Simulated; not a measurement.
# F on Mo(100): change of the work function

How does F on the top site change the work function of Mo(100) as the layer fills?

Program: an electronic-structure code. Level of theory: plane-wave DFT, PBE, built-in PAW, in the first sound run; inputs show where later runs differ. Results are calculated unless marked as measured.

## Step 1: The starting structure

The cell holds 5 atoms: 5 Mo. Its edges and angles: a = 3.150 Å, b = 3.150 Å, c = 24.300 Å, α = 90.0°, β = 90.0°, γ = 90.0°. Vacuum lies along c.

## Step 2: The clean slab

The bare slab comes first, as the zero from which every change is counted. The two lowest layers are held at bulk places and the upper ones relax. The dipole correction removes the false field that a one-sided slab makes across the periodic vacuum, so each face gets a flat vacuum level of its own.

Input file input.yaml:

```yaml
crystal:
  lattice:
    - [3.15, 0.0, 0.0]
    - [0.0, 3.15, 0.0]
    - [0.0, 0.0, 24.3]
  atoms:
    - { symbol: Mo, position: [0.0, 0.0, 0.3703703704] }
    - { symbol: Mo, position: [0.5, 0.5, 0.4351851852] }
    - { symbol: Mo, position: [0.0, 0.0, 0.5] }
    - { symbol: Mo, position: [0.5, 0.5, 0.5648148148] }
    - { symbol: Mo, position: [0.0, 0.0, 0.6296296296] }
kpoints:
  mp_grid: { grid: [10, 10, 1] }
hamiltonian:
  xc: pbe
scf:
  occupations: { method: fermi_dirac, width: 0.1 }
  convergence: { dr2_threshold: 1.0e-08 }
efield:
  axis: 3
  dipole_correction: true
  ramp_position: 0.97
  ramp_width: 0.06
relax:
  f_tol: 0.02
  max_steps: 60
  constraints: [{ sites: [0, 1] }]
output:
  write_potential: true
  write_density: true
  volumetric_format: npy
```

The run is started by

```sh
> dft run input.yaml --threads 4 --pin off --max-ram 12288MiB --backend cpu --events-out ev --progress --plain --runs-dir out
```

Numbers of over 12 decimals in the logs are rounded to 6 here.

Log:

```text
Engine: dft, aarch64-unknown-linux-gnu
Pseudopotentials: kind: paw
Pseudopotential: Mo, paw, valence charge 14, recommended cutoff 420 eV (normal), Mo.paw
Functional definition: PBE
  parameter kappa = 0.804
  parameter beta = 0.066725
  exchange = pbe_x(kappa = kappa, mu = beta*pi^2/3)
  correlation = pbe_c(beta = beta)
Crystal: 5 atoms, lattice volume = 241.117 Å³
Basis set: ecut = 420 eV, 4761 PW (Γ), exchange–correlation on 48×48×360 points (8 copies of the dense FFT grid, shifted against one another)
Bands: 42, of which v1, the nominal top of the filled ones, is band 35 counted from 1 (34 counted from 0)
Symmetry: 8 space group operations
k-points: 21 of 100
Non-local potential: Mo, projectors of the file, l = 0: 3, l = 1: 2, l = 2: 2, l = 3: 1
PAW form: soft (Blöchl's): semilocal exchange-correlation on the pseudo side does not see the compensation charge
PAW one-centre angular grid: Mo, 590 points (default); XC on 64 Gauss nodes
Initial density: superposition of atomic densities (neutral atoms: chi_scale 0, normalization atom), corrected by the library's trained network
Initial wavefunctions: pseudopotential atomic-orbital guess
Functional: x = pbe(κ = 0.804, μ = 0.219515), c = pbe(β = 0.066725)
SCF iter   1: F=—  HF=-24775.896444 eV  |F-HF|=—  |Δ(HF+E_count)|=         —  Δρ=7.96e-3  dr2=5.79e-1  ethr=1.77e-3  p=0.000 e·Å  D=1.23e-14 V/Å  ΔV_dip=-0.00 eV  dr2_dipole=1.33e-8  V_vac-E_F(+/−)=4.02/4.02 eV  ⟨swp⟩=8.5  Hψ=4171  notcnv=0
efield: sawtooth ramp at fractional position 0.9700 (set: `efield.ramp_position`, or a place that a band, a saddle search or an elastic batch's reference lends), width 0.0600; the density the first Hamiltonian is built on has a dipole p = 0.000 e·Å; the dipole correction subtracts the counter field D = 1.23e-14 V/Å, which shifts the + side's vacuum level by -0.00 eV against the − side's; the planar-averaged density in the ramp window peaks in size at 8.8e-6 e/Å³
preconditioner: auto → LDOS  [metal: Δε(μ)=0.010 eV  Ē_g=3.489 eV  σ=0.100 eV  W_gap=0.03  n_scr=44 (ndim 8)  ℏωp=13.1 eV  f_vac=0.585  D(μ)=7.62/eV (n_scr^D=62)  β→1.0]
SCF iter   2: F=—  HF=-24775.865446 eV  |F-HF|=—  |Δ(HF+E_count)|=   3.10e-2  Δρ=3.98e-3  dr2=7.06e-2  ethr=8.27e-4  p=-0.000 e·Å  D=-1.97e-6 V/Å  ΔV_dip=0.00 eV  dr2_dipole=3.27e-8  V_vac-E_F(+/−)=3.96/3.96 eV  ⟨swp⟩=2.1  Hψ=1189  notcnv=0
SCF iter   3: F=—  HF=-24775.861371 eV  |F-HF|=—  |Δ(HF+E_count)|=   4.08e-3  Δρ=1.53e-3  dr2=1.08e-2  ethr=1.01e-4  p=-0.000 e·Å  D=-1.78e-6 V/Å  ΔV_dip=0.00 eV  dr2_dipole=7.63e-10  V_vac-E_F(+/−)=3.96/3.96 eV  ⟨swp⟩=2.0  Hψ=1276  notcnv=0
SCF iter   4: F=—  HF=-24775.860742 eV  |F-HF|=—  |Δ(HF+E_count)|=   6.29e-4  Δρ=3.16e-4  dr2=7.11e-4  ethr=1.54e-5  p=-0.000 e·Å  D=-9.45e-7 V/Å  ΔV_dip=0.00 eV  dr2_dipole=2.12e-12  V_vac-E_F(+/−)=3.97/3.97 eV  ⟨swp⟩=2.2  Hψ=1152  notcnv=0
SCF iter   5: F=—  HF=-24775.860755 eV  |F-HF|=—  |Δ(HF+E_count)|=   1.39e-5  Δρ=9.32e-5  dr2=3.12e-5  ethr=1.02e-6  p=-0.000 e·Å  D=-5.14e-7 V/Å  ΔV_dip=0.00 eV  dr2_dipole=4.66e-13  V_vac-E_F(+/−)=3.97/3.97 eV  ⟨swp⟩=2.2  Hψ=1159  notcnv=0
SCF iter   6: F=—  HF=-24775.860792 eV  |F-HF|=—  |Δ(HF+E_count)|=   3.63e-5  Δρ=3.51e-5  dr2=4.28e-6  ethr=4.45e-8  p=-0.000 e·Å  D=-1.99e-7 V/Å  ΔV_dip=0.00 eV  dr2_dipole=3.36e-14  V_vac-E_F(+/−)=3.97/3.97 eV  ⟨swp⟩=2.5  Hψ=1330  notcnv=0
SCF iter   7: F=—  HF=-24775.861109 eV  |F-HF|=—  |Δ(HF+E_count)|=   3.18e-4  Δρ=1.21e-5  dr2=1.27e-6  ethr=6.11e-9  p=-0.000 e·Å  D=-8.84e-8 V/Å  ΔV_dip=0.00 eV  dr2_dipole=1.07e-11  V_vac-E_F(+/−)=3.97/3.97 eV  ⟨swp⟩=2.4  Hψ=1474  notcnv=0
SCF iter   8: F=—  HF=-24775.861110 eV  |F-HF|=—  |Δ(HF+E_count)|=   5.38e-7  Δρ=3.87e-6  dr2=7.60e-8  ethr=1.81e-9  p=-0.000 e·Å  D=-4.54e-8 V/Å  ΔV_dip=0.00 eV  dr2_dipole=6.26e-13  V_vac-E_F(+/−)=3.97/3.97 eV  ⟨swp⟩=2.4  Hψ=1373  notcnv=0
SCF iter   9: F=—  HF=-24775.861110 eV  |F-HF|=—  |Δ(HF+E_count)|=   1.22e-7  Δρ=1.46e-6  dr2=1.25e-8  ethr=1.43e-11  p=-0.000 e·Å  D=-3.38e-8 V/Å  ΔV_dip=0.00 eV  dr2_dipole=1.81e-12  V_vac-E_F(+/−)=3.97/3.97 eV  ⟨swp⟩=11.0  Hψ=6632  notcnv=0
SCF iter  10: F=-24775.861110 eV  HF=-24775.861110 eV  |F-HF|=1.45e-9  |Δ(HF+E_count)|=   8.41e-9  Δρ=6.26e-7  dr2=2.95e-9  ethr=1.43e-11  p=-0.000 e·Å  D=-6.17e-9 V/Å  ΔV_dip=0.00 eV  dr2_dipole=1.40e-13  V_vac-E_F(+/−)=3.97/3.97 eV  ⟨swp⟩=9.7  Hψ=5885  notcnv=0
SCF 1 converged in 10 iterations: F = -24775.861110 eV  dr2 = 2.95e-9
  greatest PAW one-centre occupation: 0.998 electrons in one spin orbital (limit 2), on the Mo atom at site 0 (counted from 0), in its partial waves of l = 0
relax step   1: F+E_penalty+E_count = -24775.86111004 eV  Δ(F+E_penalty+E_count) = +0.000e0 eV  max|allowed force component| = 1.258e0 eV/Å  Δτ_max = 0.0000 Å  (10 SCF iters, accepted)
Initial density: handed on by an earlier stage of this run
Initial wavefunctions: those handed on with the density
iter 1 solved again at ethr=2.37e-3 eV; its pass at ethr=3.10e-3 eV (dr2=1.66e0 eV) is discarded
SCF iter   1: F=—  HF=-24775.979127 eV  |F-HF|=—  |Δ(HF+E_count)|=         —  Δρ=1.17e-2  dr2=2.03e0  ethr=2.37e-3  p=-0.000 e·Å  D=-4.16e-7 V/Å  ΔV_dip=0.00 eV  dr2_dipole=5.84e-1  V_vac-E_F(+/−)=4.00/4.00 eV  ⟨swp⟩=1.1  Hψ=3340  notcnv=0
efield: sawtooth ramp at fractional position 0.9700 (set: `efield.ramp_position`, or a place that a band, a saddle search or an elastic batch's reference lends), width 0.0600; the density the first Hamiltonian is built on has a dipole p = -0.000 e·Å; the dipole correction subtracts the counter field D = -4.16e-7 V/Å, which shifts the + side's vacuum level by +0.00 eV against the − side's; the planar-averaged density in the ramp window peaks in size at 1.8e-6 e/Å³
preconditioner: auto → LDOS  [metal: Δε(μ)=0.005 eV  Ē_g=3.639 eV  σ=0.100 eV  W_gap=0.01  n_scr=44 (ndim 8)  ℏωp=13.1 eV  f_vac=0.593  D(μ)=6.70/eV (n_scr^D=44)  β→1.0]
SCF iter   2: F=—  HF=-24775.937712 eV  |F-HF|=—  |Δ(HF+E_count)|=   4.14e-2  Δρ=5.66e-3  dr2=1.87e-1  ethr=2.37e-3  p=0.000 e·Å  D=1.73e-4 V/Å  ΔV_dip=-0.00 eV  dr2_dipole=6.37e-3  V_vac-E_F(+/−)=3.96/3.96 eV  ⟨swp⟩=2.5  Hψ=1354  notcnv=0
SCF iter   3: F=—  HF=-24775.931869 eV  |F-HF|=—  |Δ(HF+E_count)|=   5.84e-3  Δρ=4.14e-3  dr2=1.12e-1  ethr=2.67e-4  p=-0.000 e·Å  D=-6.70e-6 V/Å  ΔV_dip=0.00 eV  dr2_dipole=1.00e-3  V_vac-E_F(+/−)=3.97/3.97 eV  ⟨swp⟩=2.5  Hψ=1601  notcnv=0
SCF iter   4: F=—  HF=-24775.923095 eV  |F-HF|=—  |Δ(HF+E_count)|=   8.77e-3  Δρ=1.44e-3  dr2=1.58e-2  ethr=1.60e-4  p=0.000 e·Å  D=3.04e-4 V/Å  ΔV_dip=-0.01 eV  dr2_dipole=3.72e-4  V_vac-E_F(+/−)=3.96/3.97 eV  ⟨swp⟩=2.1  Hψ=1126  notcnv=0
[...]
SCF iter   7: F=—  HF=-24775.989979 eV  |F-HF|=—  |Δ(HF+E_count)|=   3.18e-4  Δρ=1.23e-5  dr2=1.13e-6  ethr=5.41e-9  p=0.005 e·Å  D=3.99e-3 V/Å  ΔV_dip=-0.10 eV  dr2_dipole=1.51e-7  V_vac-E_F(+/−)=3.89/3.99 eV  ⟨swp⟩=2.3  Hψ=1363  notcnv=0
SCF iter   8: F=—  HF=-24775.989979 eV  |F-HF|=—  |Δ(HF+E_count)|=   1.04e-7  Δρ=4.39e-6  dr2=1.67e-7  ethr=1.61e-9  p=0.005 e·Å  D=3.88e-3 V/Å  ΔV_dip=-0.09 eV  dr2_dipole=3.28e-9  V_vac-E_F(+/−)=3.90/3.99 eV  ⟨swp⟩=2.3  Hψ=1290  notcnv=0
SCF iter   9: F=—  HF=-24775.989979 eV  |F-HF|=—  |Δ(HF+E_count)|=   2.13e-8  Δρ=2.00e-6  dr2=3.00e-8  ethr=2.39e-10  p=0.005 e·Å  D=3.85e-3 V/Å  ΔV_dip=-0.09 eV  dr2_dipole=7.96e-10  V_vac-E_F(+/−)=3.90/3.99 eV  ⟨swp⟩=2.5  Hψ=1323  notcnv=0
SCF iter  10: F=-24775.989979 eV  HF=-24775.989979 eV  |F-HF|=1.08e-9  |Δ(HF+E_count)|=   1.72e-8  Δρ=6.73e-7  dr2=2.60e-9  ethr=1.43e-11  p=0.005 e·Å  D=3.84e-3 V/Å  ΔV_dip=-0.09 eV  dr2_dipole=6.32e-10  V_vac-E_F(+/−)=3.90/3.99 eV  ⟨swp⟩=10.0  Hψ=6312  notcnv=0
SCF 3 converged in 10 iterations: F = -24775.989979 eV  dr2 = 2.60e-9
relax step   3: F+E_penalty+E_count = -24775.98997880 eV  Δ(F+E_penalty+E_count) = -6.816e-2 eV  max|allowed force component| = 1.330e-1 eV/Å  Δτ_max = 0.0753 Å  (10 SCF iters, accepted)
[...]
relax step   4: F+E_penalty+E_count = -24775.99113233 eV  Δ(F+E_penalty+E_count) = -1.154e-3 eV  max|allowed force component| = 7.397e-2 eV/Å  Δτ_max = 0.0448 Å  (10 SCF iters, accepted)
SCF iter   1: F=—  HF=-24775.993318 eV  |F-HF|=—  |Δ(HF+E_count)|=         —  Δρ=1.89e-3  dr2=5.69e-2  ethr=8.38e-4  p=0.005 e·Å  D=3.92e-3 V/Å  ΔV_dip=-0.10 eV  dr2_dipole=1.53e-2  V_vac-E_F(+/−)=3.89/3.99 eV  ⟨swp⟩=2.0  Hψ=1318  notcnv=0
efield: sawtooth ramp at fractional position 0.9700 (set: `efield.ramp_position`, or a place that a band, a saddle search or an elastic batch's reference lends), width 0.0600; the density the first Hamiltonian is built on has a dipole p = 0.005 e·Å; the dipole correction subtracts the counter field D = 3.92e-3 V/Å, which shifts the + side's vacuum level by -0.10 eV against the − side's; the planar-averaged density in the ramp window peaks in size at 6.0e-7 e/Å³
preconditioner: auto → LDOS  [metal: Δε(μ)=0.021 eV  Ē_g=3.591 eV  σ=0.100 eV  W_gap=0.05  n_scr=44 (ndim 8)  ℏωp=13.1 eV  f_vac=0.591  D(μ)=7.33/eV (n_scr^D=54)  β→1.0]
SCF iter   2: F=—  HF=-24775.992260 eV  |F-HF|=—  |Δ(HF+E_count)|=   1.06e-3  Δρ=7.92e-4  dr2=5.94e-3  ethr=8.12e-5  p=0.006 e·Å  D=4.33e-3 V/Å  ΔV_dip=-0.11 eV  dr2_dipole=8.14e-4  V_vac-E_F(+/−)=3.88/3.99 eV  ⟨swp⟩=1.1  Hψ=1052  notcnv=0
SCF iter   3: F=—  HF=-24775.992177 eV  |F-HF|=—  |Δ(HF+E_count)|=   8.25e-5  Δρ=7.74e-4  dr2=3.70e-3  ethr=8.48e-6  p=0.006 e·Å  D=4.15e-3 V/Å  ΔV_dip=-0.10 eV  dr2_dipole=5.37e-5  V_vac-E_F(+/−)=3.89/3.99 eV  ⟨swp⟩=2.6  Hψ=1457  notcnv=0
SCF iter   4: F=—  HF=-24775.991882 eV  |F-HF|=—  |Δ(HF+E_count)|=   2.95e-4  Δρ=1.19e-4  dr2=7.40e-5  ethr=5.28e-6  p=0.006 e·Å  D=4.14e-3 V/Å  ΔV_dip=-0.10 eV  dr2_dipole=2.26e-8  V_vac-E_F(+/−)=3.89/3.99 eV  ⟨swp⟩=2.2  Hψ=1129  notcnv=0
SCF iter   5: F=—  HF=-24775.991881 eV  |F-HF|=—  |Δ(HF+E_count)|=   9.30e-7  Δρ=2.70e-5  dr2=3.87e-6  ethr=1.06e-7  p=0.005 e·Å  D=4.06e-3 V/Å  ΔV_dip=-0.10 eV  dr2_dipole=7.68e-10  V_vac-E_F(+/−)=3.89/3.99 eV  ⟨swp⟩=2.7  Hψ=1339  notcnv=0
SCF iter   6: F=—  HF=-24775.992197 eV  |F-HF|=—  |Δ(HF+E_count)|=   3.15e-4  Δρ=8.42e-6  dr2=3.97e-7  ethr=5.52e-9  p=0.005 e·Å  D=3.98e-3 V/Å  ΔV_dip=-0.10 eV  dr2_dipole=4.19e-8  V_vac-E_F(+/−)=3.89/3.99 eV  ⟨swp⟩=2.5  Hψ=1459  notcnv=0
SCF iter   7: F=—  HF=-24775.992197 eV  |F-HF|=—  |Δ(HF+E_count)|=   2.16e-7  Δρ=4.88e-6  dr2=1.79e-7  ethr=5.67e-10  p=0.005 e·Å  D=3.91e-3 V/Å  ΔV_dip=-0.10 eV  dr2_dipole=1.47e-8  V_vac-E_F(+/−)=3.89/3.99 eV  ⟨swp⟩=2.8  Hψ=1652  notcnv=0
SCF iter   8: F=—  HF=-24775.992197 eV  |F-HF|=—  |Δ(HF+E_count)|=   1.90e-8  Δρ=1.42e-6  dr2=1.20e-8  ethr=2.55e-10  p=0.005 e·Å  D=3.88e-3 V/Å  ΔV_dip=-0.09 eV  dr2_dipole=1.13e-11  V_vac-E_F(+/−)=3.90/3.99 eV  ⟨swp⟩=2.4  Hψ=1339  notcnv=0
SCF iter   9: F=-24775.992197 eV  HF=-24775.992197 eV  |F-HF|=4.69e-10  |Δ(HF+E_count)|=   9.20e-9  Δρ=5.60e-7  dr2=2.80e-9  ethr=1.43e-11  p=0.005 e·Å  D=3.86e-3 V/Å  ΔV_dip=-0.09 eV  dr2_dipole=4.75e-12  V_vac-E_F(+/−)=3.90/3.99 eV  ⟨swp⟩=9.6  Hψ=6205  notcnv=0
SCF 5 converged in 9 iterations: F = -24775.992197 eV  dr2 = 2.80e-9
relax step   5: F+E_penalty+E_count = -24775.99219688 eV  Δ(F+E_penalty+E_count) = -1.065e-3 eV  max|allowed force component| = 2.880e-3 eV/Å  Δτ_max = 0.0189 Å  (9 SCF iters, accepted)
NSCF: frozen V_eff on 21 k-points
the band table was solved once a step of the walk had ended and its energy, with any forces and stress, was formed, with the checks that follow a solve (4076 applications of the Hamiltonian). They found nothing against the state; the energy, forces and stress were not computed again (output.eigenvalues in the input reference)
WARN: The output density's exchange-correlation potential varies sharply where the density is thin. Do not read a vacuum level from v_tot or v_xc, or from such a field of the output density. On a cell that repeats whose density bears no net charge and no dipole along the vacuum's axis use v_es (v_loc + v_h of the components); under efield.dipole_correction with no amplitude use v_es + v_field, which holds any externa [...]
SCF converged after 9 iterations
Free energy (F): -24775.992197 eV
Harris-Foulkes:  -24775.992197 eV  (|F-HF|=4.69e-10)
Internal energy: -24775.766168 eV  (E = F + TS)
E sigma→0 (E₀):  -24775.879182 eV
Entropy (-TS):   -0.226029 eV (-45.206 meV/atom)
Fermi energy:    4.231401 eV
Dipole field:    D = 0.003862 V/Å  (p = 0.005145 e·Å, saw-weighted, corrected)
Work function:   Φ+ = 3.8960 eV   Φ− = 3.9899 eV
Levels:          The Fermi level and band energies are counted from a zero that moves with the ramp; work functions are not
--- Per-component energies (eV) ---
  E_band       = -1435.687095
  E_kinetic    = 2198.460837
  E_local      = -88403.848592  (includes V_loc(G=0)·N_el)
  E_nonlocal   = 718.411368
  E_hartree    = 42955.055691
  E_xc         = -912.031080
  E_vxc        = -1137.644111  (∫ρ·V_xc dr)
  E_paw        = -16007.338040  (= ΣΔE_a)
  E_vpaw       = -721.196468  (= ΣTr[D̂ρ^β])
  E_aug_tail   = 0.000214  (compensation charges beyond the density's cutoff)
  E_efield     = 0.000010  (sawtooth field / dipole correction)
  E_vefield    = 0.007419  (∫n·V_field dr)
  E_ewald      = 34675.523425
  E_smearing   = -0.226029  (= −TS)
  E_closure    = -0.000000  (closes the sum)
  Σ components = -24775.992197   (vs F -24775.992197, Δ=0.00e0)
--- Forces (eV/Å), atoms counted from 1 ---
  atom   1  Mo    -0.00000000     0.00000000     1.03581002
  atom   2  Mo    -0.00000000     0.00000000    -1.03138650
  atom   3  Mo     0.00000000     0.00000000    -0.00086024
  atom   4  Mo    -0.00000000     0.00000000    -0.00067823
  atom   5  Mo     0.00000000     0.00000000    -0.00288032
  max |Σ_I F_I| component: 4.73e-6 eV/Å
--- Band table (eV; the first three rows and the last of 21) ---
  k-point 0: bands = [... 31 lower, 3.4378, 3.4378, 3.9393, 4.0772, 4.1522, 4.1644, 4.1644, 4.2014, ... 3 higher]
  k-point 1: bands = [... 31 lower, 3.4407, 3.5693, 3.6894, 3.7174, 4.1919, 4.3343, 4.6194, 4.8258, ... 3 higher]
  k-point 2: bands = [... 31 lower, 3.1462, 3.4134, 3.4406, 3.5596, 4.5981, 4.7522, 4.8625, 4.9135, ... 3 higher]
  k-point 20: bands = [... 31 lower, 3.5901, 3.5901, 5.6610, 5.7593, 6.0472, 6.0472, 6.2075, 6.3636, ... 3 higher]
--- Relaxed structure (5 steps of the walk, 5 accepted, 0 SCFs on fresh bases) ---
  F+E_penalty+E_count = -24775.99219688 eV   max|allowed force component| = 2.880e-3 eV/Å
  atoms:
    - { symbol: Mo, position: [0.0, 0.0, 0.3703703704] }
    - { symbol: Mo, position: [0.5, 0.5, 0.4351851852] }
    - { symbol: Mo, position: [0, 0.0, 0.498811] }
    - { symbol: Mo, position: [0.5, 0.5, 0.566478] }
    - { symbol: Mo, position: [0, 0.0, 0.623523] }
```

Wall time 27 s (4 threads of Arm Neoverse V1, shared host); peak memory 0.62 GiB.

Step by step:

| step | energy less that of the first step (eV) | largest force component (eV/Å) |
| --- | --- | --- |
| 1 | 0.0000 | 1.2580 |
| 2 | -0.0607 | 1.1238 |
| 3 | -0.1289 | 0.1330 |
| 4 | -0.1300 | 0.0740 |
| 5 | -0.1311 | 0.0029 |

The run keeps the 8 symmetry operations that it works with, so distortions that break them were not tested.

The atoms that moved most (Å):

| atom | dx | dy | dz | length |
| --- | --- | --- | --- | --- |
| Mo5 | 0.000 | 0.000 | -0.148 | 0.148 |
| Mo4 | 0.000 | 0.000 | 0.040 | 0.040 |
| Mo3 | 0.000 | 0.000 | -0.029 | 0.029 |

The relaxed structure:

```cif
data_structure
_symmetry_space_group_name_H-M 'P 1'
_symmetry_Int_Tables_number 1
_cell_length_a 3.1500
_cell_length_b 3.1500
_cell_length_c 24.3000
_cell_angle_alpha 90.000
_cell_angle_beta 90.000
_cell_angle_gamma 90.000
_cell_volume 241.12
loop_
_atom_site_label
_atom_site_type_symbol
_atom_site_fract_x
_atom_site_fract_y
_atom_site_fract_z
_atom_site_occupancy
Mo1 Mo 0.00000 0.00000 0.37037 1
Mo2 Mo 0.50000 0.50000 0.43519 1
Mo3 Mo 0.00000 0.00000 0.49881 1
Mo4 Mo 0.50000 0.50000 0.56648 1
Mo5 Mo 0.00000 0.00000 0.62352 1
```

This step gave:

```
energy at zero smearing        : -24775.8792 eV
work function, upper face      : 3.896 eV
work function, lower face      : 3.990 eV
dipole along the normal        : 0.005145 e·Å
step between the vacuum levels : -0.09384 eV
```

Running mean over 1.575 Å of the planar mean; the ramp of the sawtooth is left out. Electron's electrostatic potential energy less the Fermi level against z:

z (Å), electron's electrostatic potential energy less the Fermi level (eV) and a bar from the least value:
```
      3.0        4.0 ##############################
      3.5        4.0 ##############################
      4.0        4.0 ##############################
      4.5        4.0 ##############################
      5.0        4.0 ##############################
      5.5        4.0 ##############################
      6.0        3.9 ##############################
      6.5        3.7 ##############################
      7.0        3.2 #############################
      7.5        1.7 ##########################
      8.0       -2.5 ###################
      8.5       -8.2 ##########
      9.0      -11.5 #####
      9.5      -12.3 ####
     10.0      -12.5 ###
     10.5      -12.7 ###
     11.0      -13.0 ##
     11.5      -13.1 ##
     12.0      -12.9 ###
     12.5      -12.3 ####
     13.0      -12.1 ####
     13.5      -12.6 ###
     14.0      -14.0 #
     14.5      -14.5 
     15.0      -13.2 ##
     15.5       -9.8 ########
     16.0       -4.3 #################
     16.5        0.7 #########################
     17.0        2.9 ############################
     17.5        3.6 #############################
     18.0        3.8 ##############################
     18.5        3.9 ##############################
     19.0        3.9 ##############################
     19.5        3.9 ##############################
     20.0        3.9 ##############################
     20.5        3.9 ##############################
     21.0        3.9 ##############################
```

The relaxation took 5 steps and lowered the energy by 0.13 eV; the largest force on the free atoms ends at 0.0029 eV/Å.

The work function of the upper face is 3.90 eV.

(Continued in part 2 of 5.)

[Logs are printed without paths, hosts, clocks, repeated set-up lines and the standing remarks that a program may print on its own settings, such as how far it seeks lower states.]

[Hosts, paths, dates, database ids (printed as entryN), source tags and the programs' standing remarks are cut or masked in the printed files.]

[Maps of the electrostatic potential energy from the program leave out the sawtooth potential of an applied field or a dipole correction, so their vacuum need not be flat; planar profiles and work functions include it.]
